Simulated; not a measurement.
## 5-layer 1T-PbClI (AA) in a perpendicular field

Aim: how the 5-layer 1T-PbClI (AA) screens a field along its normal, and what the field does to its bands. A positive field points along +c.

Calculated with an electronic-structure code; plane-wave DFT, PBE-D3(BJ), built-in PAW, in the first sound run; inputs show where later runs differ.

**1. The structure**

The cell holds 15 atoms: 5 I, 5 Pb and 5 Cl. Its edges and angles: a = 4.017 Å, b = 4.017 Å, c = 81.188 Å, α = 90.0°, β = 90.0°, γ = 120.0°. Regions: layer 1: 1T-PbClI, 3 atoms (1 I, 1 Pb and 1 Cl); layer 2: 1T-PbClI, 3 atoms (1 I, 1 Pb and 1 Cl); layer 3: 1T-PbClI, 3 atoms (1 I, 1 Pb and 1 Cl); layer 4: 1T-PbClI, 3 atoms (1 I, 1 Pb and 1 Cl); layer 5: 1T-PbClI, 3 atoms (1 I, 1 Pb and 1 Cl). Vacuum lies along c.

**2. Relaxing the slab**

The starting cell is a guess, so the in-plane lattice and the atoms are relaxed first, with the slab cut off from its images along the normal.

input.yaml

```yaml
crystal:
  lattice:
    - [4.017321, 0.0, 0.0]
    - [-2.0086605, 3.4791020412, 0.0]
    - [0.0, 0.0, 81.1881233038]
  atoms:
    - { symbol: I, position: [0.6666666667, 0.3333333333, 0.3454938833] }
    - { symbol: Pb, position: [0.0, 0.0, 0.3647478999] }
    - { symbol: Cl, position: [0.3333333333, 0.6666666667, 0.3757646244] }
    - { symbol: I, position: [0.6666666667, 0.3333333333, 0.4151792564] }
    - { symbol: Pb, position: [0.0, 0.0, 0.434433273] }
    - { symbol: Cl, position: [0.3333333333, 0.6666666667, 0.4454499975] }
    - { symbol: I, position: [0.6666666667, 0.3333333333, 0.4848646295] }
    - { symbol: Pb, position: [0.0, 0.0, 0.504118646] }
    - { symbol: Cl, position: [0.3333333333, 0.6666666667, 0.5151353705] }
    - { symbol: I, position: [0.6666666667, 0.3333333333, 0.5545500025] }
    - { symbol: Pb, position: [0.0, 0.0, 0.5738040191] }
    - { symbol: Cl, position: [0.3333333333, 0.6666666667, 0.5848207436] }
    - { symbol: I, position: [0.6666666667, 0.3333333333, 0.6242353756] }
    - { symbol: Pb, position: [0.0, 0.0, 0.6434893921] }
    - { symbol: Cl, position: [0.3333333333, 0.6666666667, 0.6545061167] }
  periodic: [true, true, false]
kpoints:
  mp_grid: { grid: [12, 12, 1] }
hamiltonian:
  xc: pbe
  dispersion: d3bj
scf:
  occupations: { method: fermi_dirac, width: 0.05 }
  convergence: { dr2_threshold: 1.0e-09 }
relax:
  f_tol: 0.004
  max_steps: 90
  cell: {}
output:
  write_potential: true
  write_density: true
  volumetric_format: npy
```

Started as:

```console
dft run input.yaml --threads 4 --pin off --max-ram 12288MiB --backend cpu --events-out ev --progress --plain --runs-dir out
```

Numbers of over 12 decimals in the logs are rounded to 6 here.

What it wrote:

```text
Warning: relax.cell: scf.convergence.dr2_threshold = 1e-9 eV is looser than the 1.21834694308e-10 eV advised for a relaxation that steers and ends on the stress (1e-10 eV for each atom of the cell: 15, times the square of relax.cell.stress_2d_tol = 0.05 N/m over 35.1 Å (the atoms' height at the walk's start and 5 Å past either face), 1.425e-2 GPa, over a crystal's default 0.05). What an SCF threshold leaves in a stress goes as its square root, and in the free energy as the threshold itself, and one threshold admits the most on a small cell: [figures from the program's tests cut] Set scf.convergence.dr2_threshold to 1.21834694308e-10 eV or tighter. [rest of the remark cut]
Engine: dft, aarch64-unknown-linux-gnu
Pseudopotentials: kind: paw
Pseudopotential: I, paw, valence charge 17, recommended cutoff 420 eV (normal), I.paw
Pseudopotential: Pb, paw, valence charge 14, recommended cutoff 420 eV (normal), Pb.paw
Pseudopotential: Cl, paw, valence charge 7, recommended cutoff 420 eV (normal), Cl.paw
Functional definition: PBE
  parameter kappa = 0.804
  parameter beta = 0.066725
  exchange = pbe_x(kappa = kappa, mu = beta*pi^2/3)
  correlation = pbe_c(beta = beta)
Crystal: 15 atoms, lattice volume = 1134.740 Å³
Basis set: ecut = 420 eV, 22303 PW (Γ), exchange–correlation on 54×54×1152 points (8 copies of the dense FFT grid, shifted against one another)
Bands: 114, of which v1, the nominal top of the filled ones, is band 95 counted from 1 (94 counted from 0)
Symmetry: 6 space group operations
Space group: P3m1 (ITA 156), of the structure as read, at distance tolerance 1.0e-4 Å
k-points: 19 of 144 (time reversal used)
Non-local potential: I, projectors of the file, l = 0: 2, l = 1: 2, l = 2: 2, l = 3: 2
Non-local potential: Pb, projectors of the file, l = 0: 2, l = 1: 2, l = 2: 2, l = 3: 2
Non-local potential: Cl, projectors of the file, l = 0: 2, l = 1: 2, l = 2: 2
PAW form: soft (Blöchl's): semilocal exchange-correlation on the pseudo side does not see the compensation charge
PAW one-centre angular grid: I, 590 points (default); XC on 64 Gauss nodes
PAW one-centre angular grid: Pb, 590 points (default); XC on 64 Gauss nodes
PAW one-centre angular grid: Cl, 110 points (default); XC on 64 Gauss nodes
Initial density: superposition of atomic densities (neutral atoms: chi_scale 0, normalization atom), corrected by the library's trained network
Initial wavefunctions: pseudopotential atomic-orbital guess
Functional: x = pbe(κ = 0.804, μ = 0.219515), c = pbe(β = 0.066725)
SCF iter   1: F=—  HF=-102494.876483 eV  |F-HF|=—  |Δ(HF+E_count)|=         —  Δρ=2.86e-3  dr2=9.43e-1  ethr=1.77e-3  ⟨swp⟩=14.8  Hψ=15590  notcnv=0  defer=103
preconditioner: auto → LDOS  [insulator: Δε(μ)=0.138 eV  Ē_g=14.613 eV  σ=0.050 eV  W_gap=0.56  n_scr=190 (ndim 8)  ℏωp=13.0 eV  f_vac=0.649  D(μ)=0.93/eV (n_scr^D=8)  ε∞_Penn≈1.8  β→1.0]
SCF iter   2: F=—  HF=-102495.203166 eV  |F-HF|=—  |Δ(HF+E_count)|=   3.27e-1  Δρ=6.13e-3  dr2=2.22e0  ethr=4.96e-4  ⟨swp⟩=5.3  Hψ=5065  notcnv=0  defer=222  recentre
SCF iter   3: F=—  HF=-102494.831545 eV  |F-HF|=—  |Δ(HF+E_count)|=   3.72e-1  Δρ=1.31e-3  dr2=1.70e-1  ethr=4.96e-4  ⟨swp⟩=6.5  Hψ=4986  notcnv=0  defer=218
SCF iter   4: F=—  HF=-102494.806886 eV  |F-HF|=—  |Δ(HF+E_count)|=   2.47e-2  Δρ=3.78e-4  dr2=1.17e-2  ethr=8.93e-5  ⟨swp⟩=4.2  Hψ=4071  notcnv=0  defer=219
SCF iter   5: F=—  HF=-102494.806941 eV  |F-HF|=—  |Δ(HF+E_count)|=   5.54e-5  Δρ=1.95e-4  dr2=2.29e-3  ethr=6.17e-6  ⟨swp⟩=3.0  Hψ=3852  notcnv=0  defer=215
SCF iter   6: F=—  HF=-102494.806925 eV  |F-HF|=—  |Δ(HF+E_count)|=   1.58e-5  Δρ=1.09e-4  dr2=8.18e-4  ethr=1.21e-6  ⟨swp⟩=2.9  Hψ=3927  notcnv=0  defer=215
SCF iter   7: F=—  HF=-102494.806911 eV  |F-HF|=—  |Δ(HF+E_count)|=   1.45e-5  Δρ=5.61e-5  dr2=1.32e-4  ethr=4.30e-7  ⟨swp⟩=2.7  Hψ=3066  notcnv=0  defer=215
SCF iter   8: F=—  HF=-102494.806925 eV  |F-HF|=—  |Δ(HF+E_count)|=   1.42e-5  Δρ=3.05e-5  dr2=3.32e-5  ethr=6.93e-8  ⟨swp⟩=3.0  Hψ=3645  notcnv=0  defer=215
SCF iter   9: F=—  HF=-102494.806935 eV  |F-HF|=—  |Δ(HF+E_count)|=   1.04e-5  Δρ=1.95e-5  dr2=2.89e-5  ethr=1.75e-8  ⟨swp⟩=2.8  Hψ=3664  notcnv=0  defer=215
SCF iter  10: F=—  HF=-102494.806938 eV  |F-HF|=—  |Δ(HF+E_count)|=   2.44e-6  Δρ=8.31e-6  dr2=3.62e-6  ethr=1.52e-8  ⟨swp⟩=2.8  Hψ=3060  notcnv=0  defer=215
SCF iter  11: F=—  HF=-102494.807368 eV  |F-HF|=—  |Δ(HF+E_count)|=   4.30e-4  Δρ=4.57e-6  dr2=7.17e-7  ethr=1.90e-9  ⟨swp⟩=2.5  Hψ=3618  notcnv=0  defer=213
SCF iter  12: F=—  HF=-102494.807368 eV  |F-HF|=—  |Δ(HF+E_count)|=   4.21e-7  Δρ=2.32e-6  dr2=2.34e-7  ethr=3.77e-10  ⟨swp⟩=2.9  Hψ=3692  notcnv=0  defer=213
SCF iter  13: F=—  HF=-102494.807368 eV  |F-HF|=—  |Δ(HF+E_count)|=   8.52e-8  Δρ=9.61e-7  dr2=8.57e-8  ethr=1.23e-10  ⟨swp⟩=3.0  Hψ=3431  notcnv=0  defer=213
SCF iter  14: F=—  HF=-102494.807368 eV  |F-HF|=—  |Δ(HF+E_count)|=   6.75e-9  Δρ=5.94e-7  dr2=7.66e-9  ethr=4.51e-11  ⟨swp⟩=2.7  Hψ=2901  notcnv=0  defer=213
SCF iter  15: F=—  HF=-102494.807368 eV  |F-HF|=—  |Δ(HF+E_count)|=   8.96e-9  Δρ=2.86e-7  dr2=6.75e-9  ethr=4.03e-12  ⟨swp⟩=3.0  Hψ=3973  notcnv=0  defer=213
SCF iter  16: F=—  HF=-102494.807368 eV  |F-HF|=—  |Δ(HF+E_count)|=   3.11e-9  Δρ=2.17e-7  dr2=3.94e-9  ethr=3.55e-12  ⟨swp⟩=2.9  Hψ=3533  notcnv=0  defer=213
SCF iter  17: F=-102494.807368 eV  HF=-102494.807368 eV  |F-HF|=7.13e-10  |Δ(HF+E_count)|=  7.28e-11  Δρ=8.28e-8  dr2=8.12e-11  ethr=1.00e-12  ⟨swp⟩=10.4  Hψ=17276  notcnv=0
SCF 1 converged in 17 iterations: F = -102494.807368 eV  dr2 = 8.12e-11
  greatest PAW one-centre occupation: 0.999 electrons in one spin orbital (limit 2), on the I atom at site 12 (counted from 0), in its partial waves of l = 2
relax step   1: F+E_penalty+E_count = -102494.80736829 eV  Δ(F+E_penalty+E_count) = +0.000e0 eV  max|allowed force component| = 5.028e0 eV/Å  Δτ_max = 0.0000 Å  P = +105.704 N/m  Ω = 1134.740 Å³  fix = [c, alpha, beta]  reactions: c +0.000 N/m  (17 SCF iters, accepted)
Crystal: 15 atoms, lattice volume = 1208.669 Å³
Basis set: ecut = 420 eV, 23221 PW (Γ), exchange–correlation on 54×54×1152 points (8 copies of the dense FFT grid, shifted against one another)
Initial density: handed on by an earlier stage of this run
Initial wavefunctions: those handed on with the density
iter 1 solved again at ethr=2.38e-4 eV; its pass at ethr=3.10e-3 eV (dr2=4.52e-1 eV) is discarded
SCF iter   1: F=—  HF=-102505.131048 eV  |F-HF|=—  |Δ(HF+E_count)|=         —  Δρ=3.82e-3  dr2=4.61e-1  ethr=2.38e-4  ⟨swp⟩=6.9  Hψ=15732  notcnv=0  defer=4
[...]
relax step  15: F+E_penalty+E_count = -102511.13185682 eV  Δ(F+E_penalty+E_count) = -5.888e-4 eV  max|allowed force component| = 2.942e-3 eV/Å  Δτ_max = 0.0483 Å  P = +0.129 N/m  Ω = 1397.164 Å³  energy of the carried Pulay correction = -1.789e-4 eV  fix = [c, alpha, beta]  reactions: c +0.000 N/m  (10 SCF iters, accepted)
relax step  16: F+E_penalty+E_count = -102511.13188439 eV  Δ(F+E_penalty+E_count) = -2.757e-5 eV  max|allowed force component| = 1.487e-3 eV/Å  Δτ_max = 0.0095 Å  P = +0.016 N/m  Ω = 1399.707 Å³  energy of the carried Pulay correction = -2.634e-4 eV  fix = [c, alpha, beta]  reactions: c +0.000 N/m  (8 SCF iters, accepted)
iter 1 solved again at ethr=4.62e-7 eV; its pass at ethr=3.10e-3 eV (dr2=8.78e-4 eV) is discarded
SCF iter   1: F=—  HF=-102511.119107 eV  |F-HF|=—  |Δ(HF+E_count)|=         —  Δρ=1.03e-4  dr2=3.33e-6  ethr=4.62e-7  ⟨swp⟩=6.0  Hψ=22179  notcnv=0
preconditioner: auto → Resta (q_TF=auto, 1.956 Å⁻¹)  ε∞=1.8  [insulator: Δε(μ)=1.978 eV  Ē_g=13.250 eV  σ=0.050 eV  W_gap=1.00  n_scr=224 (ndim 8)  ℏωp=11.7 eV  f_vac=0.613  D(μ)=0.00/eV (n_scr^D=0)  ε∞_Penn≈1.8  vacuum switching on, ρ_ref=1.3e-2 e/Å³]
SCF iter   2: F=—  HF=-102511.128072 eV  |F-HF|=—  |Δ(HF+E_count)|=   8.97e-3  Δρ=5.19e-5  dr2=8.71e-7  ethr=1.75e-9  ⟨swp⟩=3.6  Hψ=5041  notcnv=0
SCF iter   3: F=—  HF=-102511.132009 eV  |F-HF|=—  |Δ(HF+E_count)|=   3.94e-3  Δρ=6.19e-6  dr2=7.81e-7  ethr=4.58e-10  ⟨swp⟩=3.0  Hψ=3929  notcnv=0  defer=1
SCF iter   4: F=—  HF=-102511.132118 eV  |F-HF|=—  |Δ(HF+E_count)|=   1.09e-4  Δρ=2.14e-6  dr2=8.54e-8  ethr=4.11e-10  ⟨swp⟩=2.2  Hψ=2640  notcnv=0  defer=1
SCF iter   5: F=—  HF=-102511.132143 eV  |F-HF|=—  |Δ(HF+E_count)|=   2.55e-5  Δρ=6.18e-7  dr2=2.40e-9  ethr=4.49e-11  ⟨swp⟩=2.4  Hψ=2882  notcnv=0  defer=1
iter 6 met the thresholds in force, and the SCF goes on: an eigenvalue changes by 12.61 meV, over its tolerance of 1.22 meV (output.eigenvalues, Limitations)
SCF iter   6: F=-102511.132148 eV  HF=-102511.132148 eV  |F-HF|=5.15e-7  |Δ(HF+E_count)|=   4.33e-6  Δρ=1.71e-7  dr2=9.32e-10  ethr=1.00e-12  ⟨swp⟩=21.5  Hψ=17770  notcnv=0
SCF iter   7: F=-102511.132148 eV  HF=-102511.132148 eV  |F-HF|=4.59e-8  |Δ(HF+E_count)|=   4.69e-7  Δρ=9.25e-8  dr2=7.70e-10  ethr=1.00e-12  ⟨swp⟩=9.3  Hψ=13677  notcnv=0
SCF 17 converged in 7 iterations: F = -102511.132148 eV  dr2 = 7.70e-10
relax step  17: F+E_penalty+E_count = -102511.13214834 eV  Δ(F+E_penalty+E_count) = -2.640e-4 eV  max|allowed force component| = 1.477e-3 eV/Å  Δτ_max = 0.0000 Å  P = +0.015 N/m  Ω = 1399.707 Å³  fix = [c, alpha, beta]  reactions: c +0.000 N/m  stress off target by 1.53e-2 N/m on what of the cell is left free  SCF on the basis re-selected at this cell (its energy is not comparable with the rows above)  (7 SCF iters)
basis re-selected at this cell: Δ(F+E_penalty+E_count) = -2.640e-4 eV, ΔP = -0.001 N/m vs the last step (what re-selecting the basis moved, of the pressure what is left beyond the Pulay correction that the steps carried, after the strain that the cell walked since its last selection, with what the two solves' SCF thresholds leave and, on support functions, any second-order correction that the steps lacked; it is no m [...]
WARN: The output density's exchange-correlation potential varies sharply where the density is thin. Do not read a vacuum level from v_tot or v_xc, or from such a field of the output density. On a cell that repeats whose density bears no net charge and no dipole along the vacuum's axis use v_es (v_loc + v_h of the components); under efield.dipole_correction with no amplitude use v_es + v_field, which holds any externa [...]
SCF converged after 7 iterations
an eigenvalue changed by more than its tolerance at an iteration that met the thresholds in force, so the SCF went on 1 time: the last check found none over its tolerance
Free energy (F): -102511.132148 eV
Harris-Foulkes:  -102511.132148 eV  (|F-HF|=4.59e-8)
Internal energy: -102511.132148 eV  (E = F + TS)
E sigma→0 (E₀):  -102511.132148 eV
Fermi energy:    -5.294662 eV
--- Per-component energies (eV) ---
  E_band       = -4638.468319
  E_kinetic    = 3177.403273
  E_local      = -1891395.062828  (includes V_loc(G=0)·N_el)
  E_nonlocal   = 1437.819841
  E_hartree    = 943883.257400
  E_xc         = -2280.753552
  E_vxc        = -1914.469703  (∫ρ·V_xc dr)
  E_paw        = -79388.029468  (= ΣΔE_a)
  E_vpaw       = -3710.670467  (= ΣTr[D̂ρ^β])
  E_aug_tail   = 0.000574  (compensation charges beyond the density's cutoff)
  E_ewald      = 922057.902651
  E_disp       = -3.670038  (pairwise vdW)
  E_smearing   = -0.000000  (= −TS)
  E_closure    = -0.000000  (closes the sum)
  Σ components = -102511.132148   (vs F -102511.132148, Δ=0.00e0)
--- Forces (eV/Å), atoms counted from 1 ---
  atom   1  I      0.00000000    -0.00000000    -0.00147727
  atom   2  Pb     0.00000000    -0.00000000     0.00089611
  atom   3  Cl     0.00000000     0.00000000     0.00029862
  atom   4  I      0.00000000    -0.00000000    -0.00045149
  atom   5  Pb     0.00000000    -0.00000000     0.00015118
  atom   6  Cl     0.00000000     0.00000000     0.00001073
  atom   7  I      0.00000000    -0.00000000    -0.00091686
  atom   8  Pb    -0.00000000    -0.00000000     0.00088215
  atom   9  Cl     0.00000000     0.00000000     0.00002344
  atom  10  I      0.00000000    -0.00000000    -0.00049175
  atom  11  Pb    -0.00000000    -0.00000000     0.00066069
  atom  12  Cl     0.00000000     0.00000000     0.00015614
  atom  13  I      0.00000000    -0.00000000    -0.00054172
  atom  14  Pb     0.00000000    -0.00000000     0.00021892
  atom  15  Cl     0.00000000     0.00000000     0.00058229
  max |Σ_I F_I| component: 1.17e-6 eV/Å
--- 2D stress c σ (N/m, compression-positive) ---
        0.015266      -0.000000      -0.000000
        0.000000       0.015266      -0.000000
       -0.000000      -0.000000       0.000000
  P = ½ c Tr σ = 0.0153 N/m
--- Band table (eV; the first three rows and the last of 19) ---
  k-point 0: bands = [... 91 lower, -6.7583, -6.5561, -6.5561, -6.4632, -4.3968, -4.1177, -3.8724, -3.6291, ... 15 higher]
  k-point 1: bands = [... 91 lower, -6.7927, -6.6307, -6.5849, -6.4343, -4.2186, -3.9606, -3.7171, -3.4739, ... 15 higher]
  k-point 2: bands = [... 91 lower, -6.8854, -6.6576, -6.6477, -6.4077, -3.9798, -3.7226, -3.4801, -3.2374, ... 15 higher]
  k-point 18: bands = [... 91 lower, -7.0182, -6.9185, -6.6675, -6.3752, -3.1452, -2.7864, -2.5614, -2.5081, ... 15 higher]
  ° read free of the cell's end (the report's vacuum.weakly_bound_levels)
--- Relaxed structure (15 steps of the walk, 15 accepted, 2 SCFs on fresh bases) ---
  F+E_penalty+E_count = -102511.13214834 eV   max|allowed force component| = 1.477e-3 eV/Å   (the final SCF, on the basis selected at the relaxed cell)
  cell:  # Å, volume = 1399.7070 Å³
    - [4.461768, 0, 0]
    - [-2.230884, 3.864005, 0]
    - [0, 0, 81.1881233038]
  atoms:
    - { symbol: I, position: [0.666667, 0.333333, 0.324243] }
    - { symbol: Pb, position: [-4.224031737226283e-17, 0, 0.348444] }
    - { symbol: Cl, position: [0.333333, 0.666667, 0.365546] }
    - { symbol: I, position: [0.666667, 0.333333, 0.402052] }
    - { symbol: Pb, position: [-2.1464047712135242e-17, 0, 0.426149] }
    - { symbol: Cl, position: [0.333333, 0.666667, 0.443229] }
    - { symbol: I, position: [0.666667, 0.333333, 0.479606] }
    - { symbol: Pb, position: [-1.0952826134707438e-18, 0, 0.503696] }
    - { symbol: Cl, position: [0.333333, 0.666667, 0.520776] }
    - { symbol: I, position: [0.666667, 0.333333, 0.557152] }
    - { symbol: Pb, position: [1.927861699909918e-17, 0, 0.581245] }
    - { symbol: Cl, position: [0.333333, 0.666667, 0.598334] }
    - { symbol: I, position: [0.666667, 0.333333, 0.634836] }
    - { symbol: Pb, position: [4.0144073439759825e-17, 0, 0.658984] }
    - { symbol: Cl, position: [0.333333, 0.666667, 0.676304] }
```

It took 37 min on 4 threads of Arm Neoverse V1, shared host; peak memory 4.6 GiB.

Step by step:

| step | energy less that of the first step (eV) | largest force component (eV/Å) | volume (Å³) |
| --- | --- | --- | --- |
| 1 | 0.0000 | 5.0281 | 1134.74 |
| 2 | -10.2378 | 2.6634 | 1208.67 |
| 3 | -14.3909 | 1.2283 | 1279.00 |
| 4 | -15.8940 | 0.4735 | 1402.31 |
| 5 | -16.1507 | 0.1582 | 1436.79 |
| 6 | -16.2057 | 0.0391 | 1438.16 |
| 7 | -16.2404 | 0.0516 | 1429.55 |
| 8 | -16.2704 | 0.0299 | 1418.97 |
| 9 | -16.2906 | 0.0162 | 1406.00 |
| 10 | -16.3019 | 0.0111 | 1398.74 |
| 11 | -16.3050 | 0.0088 | 1390.27 |
| 12 | -16.3050 | 0.0078 | 1391.79 |
| 13 | -16.3051 | 0.0005 | 1391.76 |
| 14* | -16.3239 | 0.0005 | 1391.76 |
| 15 | -16.3245 | 0.0029 | 1397.16 |
| 16 | -16.3245 | 0.0015 | 1399.71 |
| 17* | -16.3248 | 0.0015 | 1399.71 |

Relaxation steps marked * repeat the geometry before them on a plane-wave basis chosen anew for their cell, so energy and pressure can jump there.

Forces are held to the 6 operations that the run works with; a distortion that breaks them can't arise in this run.

| cell as run | before | after | change |
| --- | --- | --- | --- |
| a (Å) | 4.017 | 4.462 | +11.1 % |
| b (Å) | 4.017 | 4.462 | +11.1 % |

The atoms that moved most (Å, along periodic axes as changes of fractional coordinates times the final cell, across vacuum about the mean position):

| atom | dx | dy | dz | length |
| --- | --- | --- | --- | --- |
| Cl15 | 0.000 | 0.000 | 1.770 | 1.770 |
| I1 | 0.000 | 0.000 | -1.725 | 1.725 |
| Pb2 | 0.000 | 0.000 | -1.324 | 1.324 |
| Pb14 | 0.000 | 0.000 | 1.258 | 1.258 |
| Cl12 | 0.000 | 0.000 | 1.097 | 1.097 |
| I4 | 0.000 | 0.000 | -1.066 | 1.066 |
| I13 | 0.000 | 0.000 | 0.861 | 0.861 |
| Cl3 | 0.000 | 0.000 | -0.830 | 0.830 |

Numbers from this step:

```yaml
gap_on_the_k_mesh: 1.978 eV
```

The lattice constant a goes from 4.017 to 4.462 Å.

[end of part 1 of 3]

[Logs are printed without paths, hosts, clocks, repeated set-up lines and the standing remarks that a program may print on its own settings, such as how far it seeks lower states.]

[Hosts, paths, dates, database ids (printed as entryN), source tags and the programs' standing remarks are cut or masked in the printed files.]

[Maps of the electrostatic potential energy from the program leave out the sawtooth potential of an applied field or a dipole correction, so their vacuum need not be flat; planar profiles and work functions include it.]
